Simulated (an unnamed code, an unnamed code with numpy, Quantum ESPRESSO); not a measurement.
# Quantum ESPRESSO and the unnamed code on the carriers of Mg2SO (invented, alpha-NaFeO2 type), part 5 of 6

Wanted: the same band-edge quantities of Mg2SO (invented, alpha-NaFeO2 type) from two programs at one cell.

Quantum ESPRESSO 7.5 and the unnamed code; DFT PBE, scalar-relativistic, plane waves, GBRV ultrasoft pseudopotentials (the session's first sound run).

So far, bulk modulus (GPa): step 6 (deformation potentials, Quantum ESPRESSO) 98.

### 8. Modes, infrared intensities and the static constant, Quantum ESPRESSO

The dynamical matrix is diagonalised with the sum rule, and the modes' dipoles give the ionic part of the static constant.

dynmat.in

```
&input
   fildyn = 'g.dyn'
   asr = 'simple'
   fileig = 'dynmat.eig'
   lperm = .true.
/
```

The run is started by

```console
> dynmat.x -in dynmat.in > dynmat.out
```

Numbers of over 12 decimals in the logs are rounded to 6 here.

What it wrote:

```text
[banner, memory and clock lines left out]
Program DYNMAT v.7.5

     Reading Dynamical Matrix from file g.dyn
     ...Force constants read
     ...epsilon and Z* read
     A direction for q was not specified:TO-LO splitting will be absent

     Polarizability (A^3 units)
     multiply by 0.446432 for Clausius-Mossotti correction
        16.354919    0.000000   -0.000000
         0.000000   16.354919   -0.000000
        -0.000000   -0.000000   15.586334

     IR activities are in (D/A)^2/amu units

# mode   [cm-1]    [THz]      IR
    1     -0.00   -0.0000    0.0000
    2     -0.00   -0.0000    0.0000
    3      0.00    0.0000    0.0000
    4    165.65    4.9662    9.0303
    5    165.65    4.9662    9.0303
    6    207.20    6.2118    0.0000
    7    207.20    6.2118    0.0000
    8    264.93    7.9423    9.8887
    9    264.93    7.9423    9.8887
   10    273.01    8.1847   21.0036
   11    389.10   11.6648    0.7284
   12    422.95   12.6797    0.0000

Electronic dielectric permittivity tensor (relative, adimensional)
         4.779147    0.000000   -0.000000
         0.000000    4.779147   -0.000000
        -0.000000   -0.000000    4.601549

 ... with zone-center polar mode contributions
        23.210498   -0.000000   -0.000000
        -0.000000   23.210498    0.000000
        -0.000000    0.000000   15.841513

85 [cm-1]
 (  0.000000   0.000000     0.000000   0.000000    -0.000000   0.000000   )
 ( -0.000000   0.000000    -0.000000   0.000000    -0.000000   0.000000   )
 (  0.697900   0.000000     0.113737   0.000000    -0.000000   0.000000   )
 ( -0.697900   0.000000    -0.113737   0.000000    -0.000000   0.000000   )
     freq (    8) =       7.942342 [THz] =     264.928001 [cm-1]
 ( -0.016176   0.000000     0.008513   0.000000     0.000000   0.000000   )
 (  0.650771   0.000000    -0.342474   0.000000     0.000000   0.000000   )
 ( -0.423882   0.000000     0.223072   0.000000    -0.000000   0.000000   )
 ( -0.423882   0.000000     0.223072   0.000000    -0.000000   0.000000   )
     freq (    9) =       7.942342 [THz] =     264.928001 [cm-1]
 ( -0.008513   0.000000    -0.016176   0.000000    -0.000000   0.000000   )
 (  0.342474   0.000000     0.650771   0.000000    -0.000000   0.000000   )
 ( -0.223072   0.000000    -0.423882   0.000000    -0.000000   0.000000   )
 ( -0.223072   0.000000    -0.423882   0.000000    -0.000000   0.000000   )
     freq (   10) =       8.184750 [THz] =     273.013866 [cm-1]
 ( -0.000000   0.000000     0.000000   0.000000     0.625801   0.000000   )
 ( -0.000000   0.000000     0.000000   0.000000     0.403411   0.000000   )
 (  0.000000   0.000000    -0.000000   0.000000    -0.472034   0.000000   )
 (  0.000000   0.000000    -0.000000   0.000000    -0.472034   0.000000   )
     freq (   11) =      11.664795 [THz] =     389.095684 [cm-1]
 ( -0.000000   0.000000     0.000000   0.000000    -0.843466   0.000000   )
 ( -0.000000   0.000000     0.000000   0.000000     0.527843  -0.000000   )
 ( -0.000000   0.000000     0.000000   0.000000    -0.070521   0.000000   )
 (  0.000000   0.000000    -0.000000   0.000000    -0.070521   0.000000   )
     freq (   12) =      12.679736 [THz] =     422.950457 [cm-1]
 ( -0.000000   0.000000     0.000000   0.000000    -0.000000   0.000000   )
 ( -0.000000   0.000000     0.000000   0.000000     0.000000   0.000000   )
 ( -0.000000   0.000000     0.000000   0.000000    -0.707107   0.000000   )
 (  0.000000   0.000000    -0.000000   0.000000     0.707107   0.000000   )
 **************************************************************************
```

Unit eigenvectors of the mass-weighted matrix after the sum rule; no LO-TO term. Modes at Γ, with each element's share of the kinetic energy:

| mode | frequency (cm⁻¹) | symmetry | O % | S % | Mg % |
| --- | --- | --- | --- | --- | --- |
| 1 | 0.0 | E_u L_3' I | 17 | 33 | 50 |
| 2 | 0.0 | E_u L_3' I | 17 | 33 | 50 |
| 3 | 0.0 | A_2u L_2' I | 17 | 33 | 50 |
| 4 | 165.6 | E_u L_3' I | 83 | 6 | 11 |
| 5 | 165.6 | E_u L_3' I | 83 | 6 | 11 |
| 6 | 207.2 | E_g L_3 R | 0 | 0 | 100 |
| 7 | 207.2 | E_g L_3 R | 0 | 0 | 100 |
| 8 | 264.9 | E_u L_3' I | 0 | 61 | 39 |
| 9 | 264.9 | E_u L_3' I | 0 | 61 | 39 |
| 10 | 273.0 | A_2u L_2' I | 28 | 23 | 49 |
| 11 | 389.1 | A_2u L_2' I | 55 | 43 | 1 |
| 12 | 423.0 | A_1g L_1 R | 0 | 0 | 100 |

Each mode apart, no LO-TO term. Infrared lines, with heights relative to the strongest:

| position (cm⁻¹) | lines merged | label | IR intensity, relative |
| --- | --- | --- | --- |
| 166 | 2 | E_u L_3' I | 86 |
| 207 | 2 | E_g L_3 R | 0.0 |
| 265 | 2 | E_u L_3' I | 94 |
| 273 | 1 | A_2u L_2' I | 100 |
| 389 | 1 | A_2u L_2' I | 3.5 |
| 423 | 1 | A_1g L_1 R | 0.0 |

ε₀ (ions relaxed, fixed cell):

```
23.21  0.00  0.00
 0.00 23.21  0.00
 0.00  0.00 15.84
```

The highest mode in this list at Γ, 423.0 cm⁻¹, is mostly motion of Mg (100 % of the kinetic energy). The strongest infrared line lies at 273 cm⁻¹ (A_2u L_2' I), followed by 265 (E_u L_3' I) and 166 (E_u L_3' I).

### 9. Bands over the whole zone, the unnamed code

This step: DFT PBE, scalar-relativistic, plane waves, PAW; PAW set soft_1 (unnamed code).

input.yaml

```yaml
crystal:
  lattice:
    - [1.6825890069, 0.9714432161, 5.545207388]
    - [-1.6825890069, 0.9714432161, 5.545207388]
    - [0.0, -1.9428864321, 5.545207388]
  atoms:
    - { symbol: O, position: [0.0, 0.0, 0.0] }
    - { symbol: S, position: [0.5, 0.5, 0.5] }
    - { symbol: Mg, position: [0.2614714437, 0.2614714437, 0.2614714437] }
    - { symbol: Mg, position: [0.7385285563, 0.7385285563, 0.7385285563] }
kpoints:
  mp_grid: { grid: [9, 9, 9] }
  band_path:
    path:
      - [[0.0, 0.0, 0.0], [0.5, 0.5, 0.5], [0.81287322, 0.18712678, 0.5]]
      - [[0.5, -0.18712678, 0.18712678], [0.5, 0.0, 0.0], [0.0, 0.0, 0.0], [0.34356339, -0.34356339, 0.0]]
      - [[0.65643661, 0.0, 0.34356339], [0.5, 0.0, 0.5], [0.0, 0.0, 0.0]]
    npoints: 8
hamiltonian:
  xc: pbe
  pseudopotentials: { kind: paw, paw: { folder: soft_1 } }
scf:
  occupations: { method: gaussian, width: 0.01 }
  n_extra_bands: 10
output:
  eigenvalues: true
  boltztrap: { nscf_kmesh: [12, 12, 12] }
checkpoint:
  read: start.run
  write: ck
  compress: false
  write_wavefunctions: false
  write_every: 100000
```

The run is started by

```console
> dft run input.yaml --threads 4 --pin off --max-ram 9216MiB --backend cpu --events-out ev --progress --plain --runs-dir out
```

What it wrote:

```text
Warning: checkpoint.read: basis.xc_grid differs: saved 2, current 1 (points along each axis for each point of the dense box; where the key is left out runs that use forces, runs that use the stress, dielectric runs by a finite field, finite-displacement phonons, runs of phonons.displacement_patterns under a GGA or a meta-GGA, phonons by method: dfpt, dielectric runs by the response, runs on support functions, runs on [...]
[...]
--- Band table (eV; the first three rows and the last of 85) ---
  k-point 0: bands = [... 12 lower, 5.3012, 6.5888, 8.1828, 8.1828, 9.1361, 14.0486, 16.4548, 16.4548, ... 6 higher]
  k-point 1: bands = [... 12 lower, 5.2427, 6.5103, 7.3139, 7.9974, 9.7340, 14.7290, 15.8244, 16.5900, ... 6 higher]
  k-point 2: bands = [... 12 lower, 5.1001, 5.6860, 6.2789, 7.5844, 10.9343, 14.1590, 14.9590, 16.8799, ... 6 higher]
  k-point 84: bands = [... 12 lower, 5.2218, 5.2520, 7.3813, 7.9646, 11.4849, 14.1961, 14.8615, 16.1970, ... 6 higher]
[key lines of the parts left out:]
SCF converged after 6 iterations
Free energy (F): -5321.980760 eV
Fermi energy:    8.659492 eV
```

Elapsed: 5.3 s, on 4 threads; peak memory 0.38 GiB.

Numbers from this step:

```
free energy                         : -5321.9808 eV
energy per atom                     : -1330.4952 eV
volume per atom                     : 13.60 Å³/atom
gap on the ground-state mesh        : 0.9532 eV
direct gap on the ground-state mesh : 0.9532 eV
```

The electronic bands at the labelled points (eV, zero at the Fermi level of the run; v1 is the highest filled band, c1 the lowest empty one):

| point | v4 | v3 | v2 | v1 | c1 | c2 | c3 |
| --- | --- | --- | --- | --- | --- | --- | --- |
| Γ | -3.36 | -2.07 | -0.48 | -0.48 | 0.48 | 5.39 | 7.79 |
| halfway | -3.35 | -3.07 | -0.50 | -0.50 | 1.46 | 5.47 | 6.92 |
| T | -3.34 | -3.34 | -0.53 | -0.53 | 2.45 | 5.51 | 5.66 |
| halfway | -3.81 | -3.30 | -2.81 | -1.66 | 3.92 | 5.16 | 5.98 |
| H2 | -4.73 | -4.13 | -3.21 | -2.77 | 3.96 | 5.08 | 5.17 |
| jump to H0 | -4.73 | -4.13 | -3.21 | -2.77 | 3.96 | 5.08 | 5.17 |
| halfway | -4.59 | -4.21 | -3.17 | -2.82 | 4.46 | 5.62 | 5.68 |
| L | -4.03 | -3.82 | -3.65 | -1.74 | 3.94 | 4.91 | 4.94 |
| halfway | -3.60 | -3.38 | -2.47 | -1.18 | 2.60 | 5.23 | 6.04 |
| Γ | -3.36 | -2.07 | -0.48 | -0.48 | 0.48 | 5.39 | 7.79 |
| halfway | -3.90 | -3.79 | -2.60 | -1.73 | 3.06 | 5.18 | 7.00 |
| S0 | -4.98 | -4.13 | -3.24 | -2.79 | 4.06 | 5.05 | 5.20 |
| jump to S2 | -4.98 | -4.13 | -3.24 | -2.79 | 4.06 | 5.05 | 5.20 |
| halfway | -4.38 | -3.35 | -2.68 | -2.52 | 2.96 | 4.47 | 5.83 |
| F | -3.88 | -3.44 | -2.40 | -1.61 | 2.42 | 4.08 | 4.23 |
| halfway | -3.62 | -3.43 | -2.26 | -1.12 | 2.49 | 5.07 | 5.90 |
| Γ | -3.36 | -2.07 | -0.48 | -0.48 | 0.48 | 5.39 | 7.79 |

The electronic bands as a text plot (rows in eV, shown from -5.8 to 4.2 only; labels by their first letter):

```
    4.0 |         +++  +    +++++            ++   +   +++
    3.6 |        +   ++                            +
    3.2 |       +                +          +
    2.8 |     ++                  +                 ++  +++
    2.3 |   ++                             +          ++   ++
    1.9 |                          +                         +
    1.5 |  +                             ++
    1.1 |                           +                         +
    0.7 |++                          ++++                      ++
    0.2 |
   -0.2 |
   -0.6 |*******                    *****                     ***
   -1.0 |     ****                **    ***                ***
   -1.4 |       *               **  *      *           ****   *
   -1.8 |         *          ***         ** *         *
   -2.3 |**      * **       *     ********** ***     ************
   -2.7 |         *  **** **     *         **   *****        *
   -3.1 |  *      **********    *            **   **
   -3.5 |*********    *     **** ***********   *** ****** *******
   -3.9 |   **    ***  *   ******   *    ** *     *   *****   *
   -4.4 |     *****  ** * **  ** * *       * *****  **       *
   -4.8 |          **  ****     * *            *****       **
   -5.2 |            *  ***   ** *          *** ****      *
   -5.6 |             **   ***                      ******
         Γ   T        H|H    L         Γ         S|S   F        Γ
```

The path shows a direct gap of 0.95 eV (valence top at Γ, conduction bottom at Γ).

### 10. Effective masses, the unnamed code

input.yaml, the sections that differ from step 9:

```yaml
kpoints:
  mp_grid: { grid: [9, 9, 9] }
output:
  eigenvalues: true
  eigenstates:
    kpoints:
      - [0.0, 0.0, 0.0]
      - [0.002142339, -0.002142339, 0.0]
      - [0.00123688, 0.00123688, -0.00247376]
      - [0.007060377, 0.007060377, 0.007060377]
      - [0.002389469, -0.000640256, -0.001749212]
      - [0.000640256, -0.002389469, 0.001749212]
      - [0.006507303, 0.003477578, 0.004992441]
      - [-0.003477578, -0.006507303, -0.004992441]
      [... 98 more points cut here ...]
# crystal, hamiltonian, scf, checkpoint: as in step 9
```

What it wrote:

```text
[...]
Crystal: 4 atoms, lattice volume = 54.383 Å³
Basis set: ecut = 420 eV, 1075 PW (Γ), FFT grids on a1−a2, a2, −a2+a3
Bands: 26, of which v1, the nominal top of the filled ones, is band 16 counted from 1 (15 counted from 0)
Symmetry: 12 space group operations
[...]
k-points: 85 of 729
[...]
--- Band table (eV; the first three rows and the last of 85) ---
  k-point 0: bands = [... 12 lower, 5.3012, 6.5888, 8.1828, 8.1828, 9.1361, 14.0486, 16.4548, 16.4548, ... 6 higher]
  k-point 1: bands = [... 12 lower, 5.2427, 6.5103, 7.3139, 7.9974, 9.7340, 14.7290, 15.8244, 16.5900, ... 6 higher]
  k-point 2: bands = [... 12 lower, 5.1001, 5.6860, 6.2789, 7.5844, 10.9343, 14.1590, 14.9590, 16.8799, ... 6 higher]
  k-point 84: bands = [... 12 lower, 5.2218, 5.2520, 7.3813, 7.9646, 11.4849, 14.1961, 14.8615, 16.1970, ... 6 higher]
[key lines of the parts left out:]
SCF converged after 6 iterations
Free energy (F): -5321.980760 eV
Fermi energy:    8.659492 eV
```

It took 4 s on 4 threads; peak memory 0.37 GiB.

This step gave:

- gap: 0.9532 eV
- least direct gap at the extrema: 0.9532 eV

Principal masses from central differences at 0.008 and 0.03 1/Å; none where several bands meet, where no mass tensor could be fitted or where the gap at the point is too small for a parabola. Band extrema:

| band | point | k1 | k2 | k3 | valleys in the zone | degeneracy | E - E_VBM (eV) | direct gap there (eV) | m1 (m_e) | m2 (m_e) | m3 (m_e) | DOS mass of one valley (m_e) | conductivity mass (m_e) | non-parabolicity (1/eV) |
| --- | --- | --- | --- | --- | --- | --- | --- | --- | --- | --- | --- | --- | --- | --- |
| conduction | Γ | 0 | 0 | 0 | 1 | 1 | 0.9532 | 0.9532 | 0.211 | 0.303 | 0.303 | 0.269 | 0.265 | - |
| valence | Γ | 0 | 0 | 0 | 1 | 2 | 0 | 0.9532 | - | - | - | - | - | - |

Cartesian directions of the cell. Directional masses, by row:

| band | point | branch from the edge | offset from the edge (eV) | m along 100 (m_e) | m along 010 (m_e) | m along 001 (m_e) | m along 110 (m_e) | m along 101 (m_e) | m along 011 (m_e) | m along 111 (m_e) |
| --- | --- | --- | --- | --- | --- | --- | --- | --- | --- | --- |
| conduction | Γ | 1 | 0 | 0.303 | 0.303 | 0.211 | 0.303 | 0.249 | 0.249 | 0.265 |
| valence | Γ | 1 | 0 | 1.12 | 1.12 | 9.66 | 1.12 | 2.02 | 2.36 | 1.48 |
| valence | Γ | 2 | 0 | 0.199 | 0.199 | 9.66 | 0.199 | 0.39 | 0.379 | 0.3 |

The refined gap is 0.953 eV, within a few meV of the value on the ground-state mesh.

### 11. Transport from the interpolated bands, the unnamed code

This step: DFT PBE, scalar-relativistic, plane waves, PAW; PAW set soft_1 (unnamed code with numpy post-processing).

Numbers from this step:

| Property | Result |
| --- | --- |
| hole density-of-states mass at 300 K | 3.06 m_e, all valleys |
| electron density-of-states mass at 300 K | 0.271 m_e, all valleys; rough where light |
| gap used | 0.9532 eV |

Mean of the diagonal. The Seebeck coefficient by n-type doping:

| n-type doping (cm^-3) | 300 K (μV/K) | 600 K (μV/K) | 900 K (μV/K) |
| --- | --- | --- | --- |
| 1.0e17 | -523 | -614 | -338 |
| 1.0e18 | -327 | -420 | -446 |
| 3.0e18 | -237 | -327 | -378 |
| 1.0e19 | - | -229 | -281 |
| 3.0e19 | -83.8 | -148 | -195 |
| 1.0e20 | -41.9 | -81.2 | -116 |
| 3.0e20 | -21.2 | -43.5 | -64.7 |
| 1.0e21 | -10.9 | -22.4 | - |

Mean of the diagonal. Seebeck coefficient against p-type doping:

| p-type doping (cm^-3) | 300 K (μV/K) | 600 K (μV/K) | 900 K (μV/K) |
| --- | --- | --- | --- |
| 1.0e17 | 815 | 615 | -197 |
| 1.0e18 | 616 | 680 | 192 |
| 3.0e18 | 522 | 589 | 329 |
| 1.0e19 | 418 | 486 | 464 |
| 3.0e19 | 324 | 392 | 422 |
| 1.0e20 | 223 | 288 | 326 |
| 3.0e20 | 134 | 195 | 233 |
| 1.0e21 | 54 | 100 | 134 |

The hot, lightly doped rows show conduction by both carriers. Its onset is set by the gap, which a semilocal level does not get right.

Settings: bands on 12×12×12 points, 1090 star functions (5 a point), sums on 81×81×81; no shift of the gap.

The thermal density-of-states mass of electrons, 0.27 mₑ, agrees with 0.27 mₑ from the curvature and the valley count.

(Continued in part 6 of 6.)

[Launcher and loader lines and one remark on files are left out of these logs.]

[Logs are printed without paths, hosts, clocks, repeated set-up lines and the standing remarks that a program may print on its own settings, such as how far it seeks lower states.]

[Hosts, paths, dates, database ids (printed as entryN), source tags and the programs' standing remarks are cut or masked in the printed files.]
